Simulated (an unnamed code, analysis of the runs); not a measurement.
# Scatterers in a linear C chain, part 3 of 3

Which defect blocks the current most, and in which spin?

unnamed code; DFT PBE, plane waves, PAW; relaxation of a chain's period (the session's first sound run).

So far, transmission at the energy nearest the Fermi level, one spin: step 4 (transmission between the leads, 16 atoms, defect one atom …) 1.65; step 7 (18 atoms, defect HH set into the chain) 0.0282.

**10. Transmission, 17 atoms, defect Cl placed at the side, top site**

This step: DFT PBE, plane waves, PAW; transmission of a junction in a chain (unnamed code).

The input, input.yaml:

```yaml
crystal:
  lattice:
    - [7.5, 0.0, 0.0]
    - [0.0, 7.5, 0.0]
    - [0.0, 0.0, 20.5202488107]
  atoms:
    - { symbol: C, position: [0.5, 0.5, 0.0] }
    - { symbol: C, position: [0.5, 0.5, 0.0625] }
    - { symbol: C, position: [0.5, 0.5, 0.125] }
    - { symbol: C, position: [0.5, 0.5, 0.1875] }
    - { symbol: C, position: [0.5, 0.5033232982, 0.2511250515] }
    - { symbol: C, position: [0.5, 0.509410849, 0.3134120138] }
    - { symbol: C, position: [0.5, 0.5269185694, 0.3772483427] }
    - { symbol: C, position: [0.5, 0.5490283201, 0.4384661267] }
    - { symbol: C, position: [0.5, 0.6205009853, 0.5] }
    - { symbol: C, position: [0.5, 0.5490283201, 0.5615338733] }
    - { symbol: C, position: [0.5, 0.5269185694, 0.6227516573] }
    - { symbol: C, position: [0.5, 0.509410849, 0.6865879862] }
    - { symbol: C, position: [0.5, 0.5033232982, 0.7488749485] }
    - { symbol: C, position: [0.5, 0.5, 0.8125] }
    - { symbol: C, position: [0.5, 0.5, 0.875] }
    - { symbol: C, position: [0.5, 0.5, 0.9375] }
    - { symbol: Cl, position: [0.5, 0.86106281, 0.5] }
kpoints:
  mp_grid: { grid: [1, 1, 6] }
scf:
  occupations: { method: fermi_dirac, width: 0.05 }
hamiltonian:
  xc: pbe
output:
  transmission:
    e_range: [-2, 2]
    de: 0.035
    kmesh: [1, 1]
    reduced_basis: true
    leads: [[15, 0]]
  dos: { projected: true, e_range: [-4, 3] }
  write_potential: true
  write_density: true
  volumetric_format: npy
```

The run is started by

```bash
$ dft run input.yaml --threads 4 --pin off --max-ram 8192MiB --backend cpu --events-out ev --progress --plain --runs-dir out
```

Wall time 17 s (4 threads of Arm Neoverse V2, shared host); peak memory 1.3 GiB.

This step gave:

```
energy at zero smearing                                      : -5078.6221 eV
transmission at the energy nearest the Fermi level, one spin : 1.066
step of the lead's Hamiltonian                               : 6.5 meV
conductance of the junction                                  : 1.066 G₀
```

Table of transmission, one spin by energy, zero at the Fermi level:

```
energy (eV)  transmission, one spin
      -2.00                   0.735
      -1.90                   0.776
      -1.79                   0.809
      -1.69                   0.837
      -1.58                   0.860
      -1.48                   0.882
      -1.37                   0.901
      -1.23                   0.926
      -1.12                   0.944
      -1.02                   0.961
      -0.92                   0.978
      -0.81                   0.993
      -0.70                    1.01
      -0.60                    1.02
      -0.49                    1.03
      -0.39                    1.04
      -0.28                    1.05
      -0.18                    1.06
      -0.07                    1.06
      -0.01                    1.07
       0.07                    1.07
       0.17                    1.07
       0.28                    1.07
       0.38                    1.07
       0.48                    1.07
       0.59                    1.06
       0.69                    1.06
       0.80                    1.06
       0.91                    1.06
       1.01                    1.06
       1.11                    1.07
       1.22                    1.07
       1.36                    1.08
       1.47                    1.09
       1.57                    1.11
       1.68                    1.12
       1.78                    1.14
       1.89                    1.16
       1.99                    1.19
```

The open channels of the lead, one spin stays at 2 for energy from -2 to 1.99 eV.

Projected DOS an atom over height of the atomic layer and energy from the Fermi level. Layers: C C C C C C C C CCl C C C C C C C (hydrogen named only where alone); broadened by a Gaussian of 0.15 eV, since few k-points sample the long cell.

Values in states/eV, 22 rows by 16 columns, each cell a mean:
```
0.47 0.06 0.40 0.17 0.28 0.32 0.15 0.42 0.16 0.42 0.15 0.32 0.28 0.17 0.40 0.06
0.32 0.14 0.30 0.19 0.25 0.24 0.21 0.29 0.24 0.29 0.21 0.24 0.25 0.19 0.30 0.14
0.10 0.14 0.11 0.14 0.12 0.12 0.14 0.10 0.14 0.10 0.14 0.12 0.12 0.14 0.11 0.14
0.07 0.12 0.07 0.12 0.09 0.11 0.10 0.09 0.09 0.09 0.10 0.11 0.09 0.12 0.07 0.12
0.07 0.19 0.07 0.19 0.07 0.17 0.08 0.15 0.08 0.15 0.08 0.17 0.07 0.19 0.07 0.19
0.08 0.50 0.08 0.50 0.08 0.47 0.10 0.43 0.16 0.43 0.10 0.47 0.08 0.50 0.08 0.50
0.11 0.54 0.11 0.55 0.12 0.51 0.13 0.46 0.22 0.46 0.13 0.51 0.12 0.55 0.11 0.54
0.09 0.18 0.09 0.18 0.10 0.17 0.12 0.14 0.13 0.14 0.12 0.17 0.10 0.18 0.09 0.18
0.08 0.14 0.08 0.13 0.10 0.11 0.13 0.09 0.14 0.09 0.13 0.11 0.10 0.13 0.08 0.14
0.15 0.16 0.15 0.17 0.15 0.17 0.15 0.15 0.20 0.15 0.15 0.17 0.15 0.17 0.15 0.16
0.56 0.09 0.49 0.22 0.33 0.41 0.16 0.52 0.21 0.52 0.16 0.41 0.33 0.22 0.49 0.09
0.52 0.07 0.44 0.21 0.28 0.38 0.12 0.47 0.19 0.47 0.12 0.38 0.28 0.21 0.44 0.07
0.26 0.08 0.21 0.16 0.12 0.23 0.08 0.21 0.26 0.21 0.08 0.23 0.12 0.16 0.21 0.08
0.18 0.17 0.19 0.16 0.21 0.18 0.16 0.24 0.39 0.24 0.16 0.18 0.21 0.16 0.19 0.17
0.05 0.49 0.29 0.14 0.60 0.11 0.39 0.51 0.50 0.51 0.39 0.11 0.60 0.14 0.29 0.49
0.03 0.47 0.29 0.11 0.59 0.14 0.32 0.53 0.83 0.53 0.32 0.14 0.59 0.11 0.29 0.47
0.16 0.20 0.17 0.18 0.24 0.13 0.22 0.25 1.28 0.25 0.22 0.13 0.24 0.18 0.17 0.20
0.47 0.19 0.17 0.47 0.24 0.14 0.46 0.33 1.64 0.33 0.46 0.14 0.24 0.47 0.17 0.19
0.73 0.25 0.18 0.72 0.37 0.10 0.68 0.58 1.13 0.58 0.68 0.10 0.37 0.72 0.18 0.25
0.32 0.17 0.16 0.33 0.20 0.12 0.35 0.31 0.52 0.31 0.35 0.12 0.20 0.33 0.16 0.17
0.07 0.34 0.54 0.24 0.10 0.42 0.52 0.22 0.36 0.22 0.52 0.42 0.10 0.24 0.54 0.34
0.05 0.59 1.06 0.46 0.08 0.69 1.07 0.52 0.31 0.52 1.07 0.69 0.08 0.46 1.06 0.59
```
Columns: height of the atomic layer (Å) from 0 to 19.2; rows upwards: energy from the Fermi level (eV) from -3.98 to 1.47.

The conductance is 1.07 G₀, with 2 channels a spin open in the lead. The lead's Hamiltonian steps by 6.5 meV, which the program lets pass, though it counts in the error estimate.

**11. Landauer integrals, 17 atoms**

This step: Landauer integrals over the computed T(E), interpolated linearly between its energies (analysis of the runs above).

Numbers from this step:

```
conductance at 300 K, interpolated from T(E) : 1.066 G₀
thermopower at 300 K                         : -0.1765 μV/K
Lorenz number over L0                        : 0.9989
```

T(E) held rigid; rough near sharp steps of T(E). Table of conductance at 300 K by shift of the leads' level:

```
shift of the leads' level (eV)  conductance at 300 K (G₀)
                         -1.65                      0.845
                         -1.55                      0.866
                         -1.45                      0.886
                         -1.40                      0.896
                         -1.30                      0.914
                         -1.20                      0.931
                         -1.10                      0.948
                         -1.05                      0.956
                         -0.95                      0.972
                         -0.85                      0.987
                         -0.75                       1.00
                         -0.65                       1.02
                         -0.60                       1.02
                         -0.50                       1.03
                         -0.40                       1.04
                         -0.30                       1.05
                         -0.20                       1.06
                         -0.15                       1.06
                         -0.05                       1.06
                          0.05                       1.07
                          0.15                       1.07
                          0.20                       1.07
                          0.30                       1.07
                          0.40                       1.07
                          0.50                       1.07
                          0.60                       1.06
                          0.65                       1.06
                          0.75                       1.06
                          0.85                       1.06
                          0.95                       1.06
                          1.05                       1.06
                          1.10                       1.07
                          1.20                       1.07
                          1.30                       1.08
                          1.40                       1.09
                          1.45                       1.09
                          1.55                       1.11
                          1.65                       1.12
```

T(E) held rigid; rough near sharp steps of T(E). Thermopower at 300 K against shift of the leads' level:

```
shift of the leads' level (eV)  thermopower at 300 K (μV/K)
                         -1.65                        -2.01
                         -1.55                        -1.76
                         -1.45                        -1.58
                         -1.40                        -1.52
                         -1.30                        -1.42
                         -1.20                        -1.34
                         -1.10                        -1.28
                         -1.05                        -1.24
                         -0.95                        -1.18
                         -0.85                        -1.10
                         -0.75                        -1.02
                         -0.65                       -0.924
                         -0.60                       -0.873
                         -0.50                       -0.763
                         -0.40                       -0.647
                         -0.30                       -0.526
                         -0.20                       -0.404
                         -0.15                       -0.344
                         -0.05                       -0.230
                          0.05                       -0.126
                          0.15                      -0.0360
                          0.20                      0.00232
                          0.30                       0.0643
                          0.40                        0.104
                          0.50                        0.120
                          0.60                        0.111
                          0.65                       0.0975
                          0.75                       0.0520
                          0.85                      -0.0164
                          0.95                       -0.107
                          1.05                       -0.216
                          1.10                       -0.276
                          1.20                       -0.407
                          1.30                       -0.548
                          1.40                       -0.693
                          1.45                       -0.767
                          1.55                       -0.913
                          1.65                        -1.05
```

The two levels move by half the bias each and T(E) is held rigid. Table of current from the zero-bias T(E) by bias:

```
bias (V)  current from the zero-bias T(E) (μA)
   0.000                                     0
   0.100                                  8.26
   0.200                                  16.5
   0.300                                  24.8
   0.400                                  33.0
   0.500                                  41.3
   0.600                                  49.5
   0.700                                  57.7
   0.800                                  65.9
   0.900                                  74.0
   1.000                                  82.2
   1.100                                  90.3
   1.200                                  98.4
   1.300                                   106
   1.400                                   114
   1.500                                   122
   1.600                                   130
   1.700                                   138
   1.800                                   146
   1.900                                   154
   2.000                                   162
```

The thermopower is -0.176 μV/K. The Lorenz ratio is 1.00, where the Wiedemann-Franz law gives 1. Moving the level by up to 0.1 eV either way gives -0.29 to -0.079 μV/K.

**12. The same system on other settings: hamiltonian.dispersion = "d3bj"**

This step: DFT PBE, plane waves, PAW; transmission of a junction in a chain; changed: hamiltonian.dispersion = "d3bj" (unnamed code).

System of this step: linear C chain, one atom moved sideways, not relaxed. The cell holds 16 atoms: 16 C. Cell: a = 7.500 Å, b = 7.500 Å, c = 20.520 Å, α = 90.0°, β = 90.0°, γ = 90.0°. Regions: held atoms, 8 atoms (8 C); free atoms, 8 atoms (8 C). Vacuum lies along a and b. The structure's axis is c.

The atoms of the transmission run (one atom moved sideways, not relaxed) are kept and the input is varied, to see whether the result depends on it. The ELF is not written this time.

input.yaml, the sections that differ from step 10:

```yaml
crystal:
  lattice:
    - [7.5, 0.0, 0.0]
    - [0.0, 7.5, 0.0]
    - [0.0, 0.0, 20.5202488107]
  atoms:
    - { symbol: C, position: [0.5, 0.5, 0.0] }
    - { symbol: C, position: [0.5, 0.5, 0.0625] }
    - { symbol: C, position: [0.5, 0.5, 0.125] }
    - { symbol: C, position: [0.5, 0.5, 0.1875] }
    - { symbol: C, position: [0.5, 0.5, 0.25] }
    - { symbol: C, position: [0.5, 0.5, 0.3125] }
    - { symbol: C, position: [0.5, 0.5, 0.375] }
    - { symbol: C, position: [0.5, 0.5, 0.4375] }
    - { symbol: C, position: [0.606666667, 0.5, 0.5] }
    - { symbol: C, position: [0.5, 0.5, 0.5625] }
    - { symbol: C, position: [0.5, 0.5, 0.625] }
    - { symbol: C, position: [0.5, 0.5, 0.6875] }
    - { symbol: C, position: [0.5, 0.5, 0.75] }
    - { symbol: C, position: [0.5, 0.5, 0.8125] }
    - { symbol: C, position: [0.5, 0.5, 0.875] }
    - { symbol: C, position: [0.5, 0.5, 0.9375] }
hamiltonian:
  xc: pbe
  dispersion: d3bj
# kpoints, scf, output: as in step 10
```

The job ended after 15 s (4 threads; peak memory 1.2 GiB; 48 s of CPU time).

Numbers from this step:

```
energy at zero smearing                                      : -3997.2611 eV
transmission at the energy nearest the Fermi level, one spin : 1.652
step of the lead's Hamiltonian                               : 9.3 meV
conductance of the junction                                  : 1.651 G₀
```

Transmission, one spin against energy, zero at the Fermi level:

```
energy (eV)  transmission, one spin
     -2.000                    1.73
     -1.895                    1.73
     -1.790                    1.74
     -1.685                    1.74
     -1.615                    1.74
     -1.510                    1.74
     -1.405                    1.74
     -1.300                    1.74
     -1.195                    1.74
     -1.090                    1.74
     -0.985                    1.74
     -0.915                    1.73
     -0.810                    1.73
     -0.705                    1.73
     -0.600                    1.72
     -0.495                    1.71
     -0.390                    1.70
     -0.285                    1.69
     -0.215                    1.68
     -0.110                    1.67
     -0.005                    1.65
      0.100                    1.63
      0.205                    1.62
      0.310                    1.59
      0.415                    1.57
      0.485                    1.56
      0.590                    1.54
      0.695                    1.51
      0.800                    1.49
      0.905                    1.46
      1.010                    1.44
      1.115                    1.41
      1.185                    1.39
      1.290                    1.37
      1.395                    1.34
      1.500                    1.32
      1.605                    1.29
      1.710                    1.26
      1.815                    1.24
      1.885                    1.22
```

The open channels of the lead, one spin stays at 2 for energy from -2 to 1.99 eV.

It took 15 s against 16 s for the run it varies, and the conductance is 1.65 G₀ against 1.65 G₀.

The transmission at the energy nearest the Fermi level, one spin, channels at the energy nearest the Fermi level, one spin, step of the lead's Hamiltonian and conductance of the junction stay within 0.2 % plus 0.001 of the run it varies.

**13. What came out**

```
conductance of the perfect wire                   : 2.00 G₀
conductance, one atom moved sideways, not relaxed : 1.65 G₀
thermopower, one atom moved sideways, not relaxed : 0.717 μV/K
conductance, HH set into the chain                : 0.0283 G₀
thermopower, HH set into the chain                : -2.47 μV/K
conductance, Cl placed at the side, top site      : 1.07 G₀
thermopower, Cl placed at the side, top site      : -0.176 μV/K
```

**Reading.** The lowest conductance comes with HH set into the chain (0.0283 G₀) and the highest with one atom moved sideways, not relaxed (1.65 G₀). With one atom moved sideways, not relaxed, 83 % of the conductance of that run's own lead (2.00 G₀) is left. With HH set into the chain, 1 % of the conductance of that run's own lead (2.00 G₀) is left, so it blocks most of the current. With Cl placed at the side, top site, 53 % of the conductance of that run's own lead (2.00 G₀) is left. Transport is coherent and elastic here: the atoms are frozen, so scattering by vibrations plays no part. Adsorbates are named by the site where they were placed; the distances after each relaxation show where they ended. The free region is short: held atoms still bear up to 4.6 eV/Å after a relaxation, and in that cell it isn't centred on the defect. The adsorbed Cl moved by 1.0 Å in the relaxation, so the site named is where it was put. A cell with an odd number of electrons ran without spin; a level of the scatterer near the Fermi level could split if spin were allowed. The program marked the mesh across the current as unconverged: one point across may be too few, as where atoms come near their images or a face has no vacuum. The lead's cell of one atom keeps the chain straight and evenly spaced; a zigzag or dimerised form may lie lower.

[Logs are printed without paths, hosts, clocks, repeated set-up lines and the standing remarks that a program may print on its own settings, such as how far it seeks lower states.]

[Hosts, paths, dates, database ids (printed as entryN), source tags and the programs' standing remarks are cut or masked in the printed files.]
